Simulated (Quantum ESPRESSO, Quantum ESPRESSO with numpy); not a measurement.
# GeBr2 (invented, CdI2 type): Seebeck coefficient, 900 K against p-type doping, fitted and tested on a withheld row

System: GeBr2 (invented, CdI2 type), 1 Ge and 2 Br in the cell, space group P-3m1. Cell as run: a = 3.916, b = 3.916, c = 6.113 Å, angles 90.0, 90.0, 120.0°, 3 atoms. From the study “Band extrema and thermoelectric coefficients of GeBr2 (invented, CdI2 type)”.

Method: DFT LDA, scalar-relativistic, plane waves, PseudoDojo norm-conserving pseudopotentials (Quantum ESPRESSO 7.5). Settings shared by all rows: cutoff 78 Ry. Semilocal functionals usually give gaps that are too small, and light masses that are too light along with them. Spin–orbit coupling is left out, which can shift and split bands of the heavier elements. The structure was built on a prototype and is not known to exist; its stability against other structures was not tested. If the crystal is layered, the relaxed spacing and all that follows from it lack the dispersion forces that bind the layers.

Mean of the diagonal.

Results; the value marked ? is withheld:

```csv
p-type doping (cm⁻³),"Seebeck coefficient, 900 K (μV/K)"
1.000e17,1010.3
1.000e18,812.9
3.000e18,718.3
1.000e19,614.6
3.000e19,520.0
1.000e20,?
3.000e20,322.6
1.000e21,221.3
```

**Question.** What Seebeck coefficient, 900 K should the row at p-type doping = 1.000e20 cm⁻³ hold? Fit a suitable law to the other rows.

**Law.** For a non-degenerate semiconductor the Seebeck coefficient moves by (k/e) ln 10 = 198 μV/K for each decade of carriers, a straight line in log10 n. Only rows with |S| over 200 μV/K (a picked bound, near the onset of degeneracy) and past any maximum of |S| are used. In symbols, S = c0 + c1 log10 n, with Seebeck coefficient, 900 K in μV/K.

**Fit.** Least squares on 7 rows: the means are 19.0616 for log10 n and 602.857 for the value; the sums about the means are Sxx = 11.656 and Sxy = -2301.88. So c1 = Sxy/Sxx = -197.484 and c0 = 602.857 − c1 × 19.0616 = 4367.21.

```csv
p-type doping (cm⁻³),log10 n,computed,fit,computed − fit
1.000e17,17,1010.3,1009.98,0.32
1.000e18,18,812.9,812.50,0.40
3.000e18,18.477,718.3,718.30,0.00
1.000e19,19,614.6,615.01,-0.41
3.000e19,19.477,520.0,520.81,-0.81
3.000e20,20.477,322.6,323.33,-0.73
1.000e21,21,221.3,220.05,1.25
```

The slope is -197 μV/K a decade, 100 % of the non-degenerate 198.

**Prediction.** At p-type doping = 1.000e20 cm⁻³, log10 n = 20, so the law predicts 417.53 μV/K. The computed value is 416.5 μV/K, 1.03 below the prediction (0.2 % of it). The row lies between fitted rows, so this is an interpolation. The miss is 1.5 times the rms residual of the fit, 0.68.

Measured cost of this study's runs, whether or not they are used above (Quantum ESPRESSO's pw.x, LDA, GeBr2, 3 atoms, cutoff 78 Ry), all on 4 MPI ranks of Arm Neoverse V2, shared host:

| run | k-mesh | dense mesh | runs | wall time |
| --- | --- | --- | --- | --- |
| SCF | 6×6×4 | – | 1 | 9.1 s |
| cell relaxation | 9×9×4 | – | 1 | 5.5 min |
| SCF | 9×9×4 | – | 1 | 24 s |
| states at fixed density | 18×18×8 | 18×18×8 | 1 | 86 s |
| bands at fixed density | – | – | 4 | 6.2 to 80 s each |

Each time is that of one step. Some steps read the files of earlier runs, which need not all be listed here.

[Launcher and loader lines and one remark on files are left out of these logs.]

[Logs are printed without paths, hosts, clocks, repeated set-up lines and the standing remarks that a program may print on its own settings, such as how far it seeks lower states.]

[Hosts, paths, dates, database ids (printed as entryN), source tags and the programs' standing remarks are cut or masked in the printed files.]
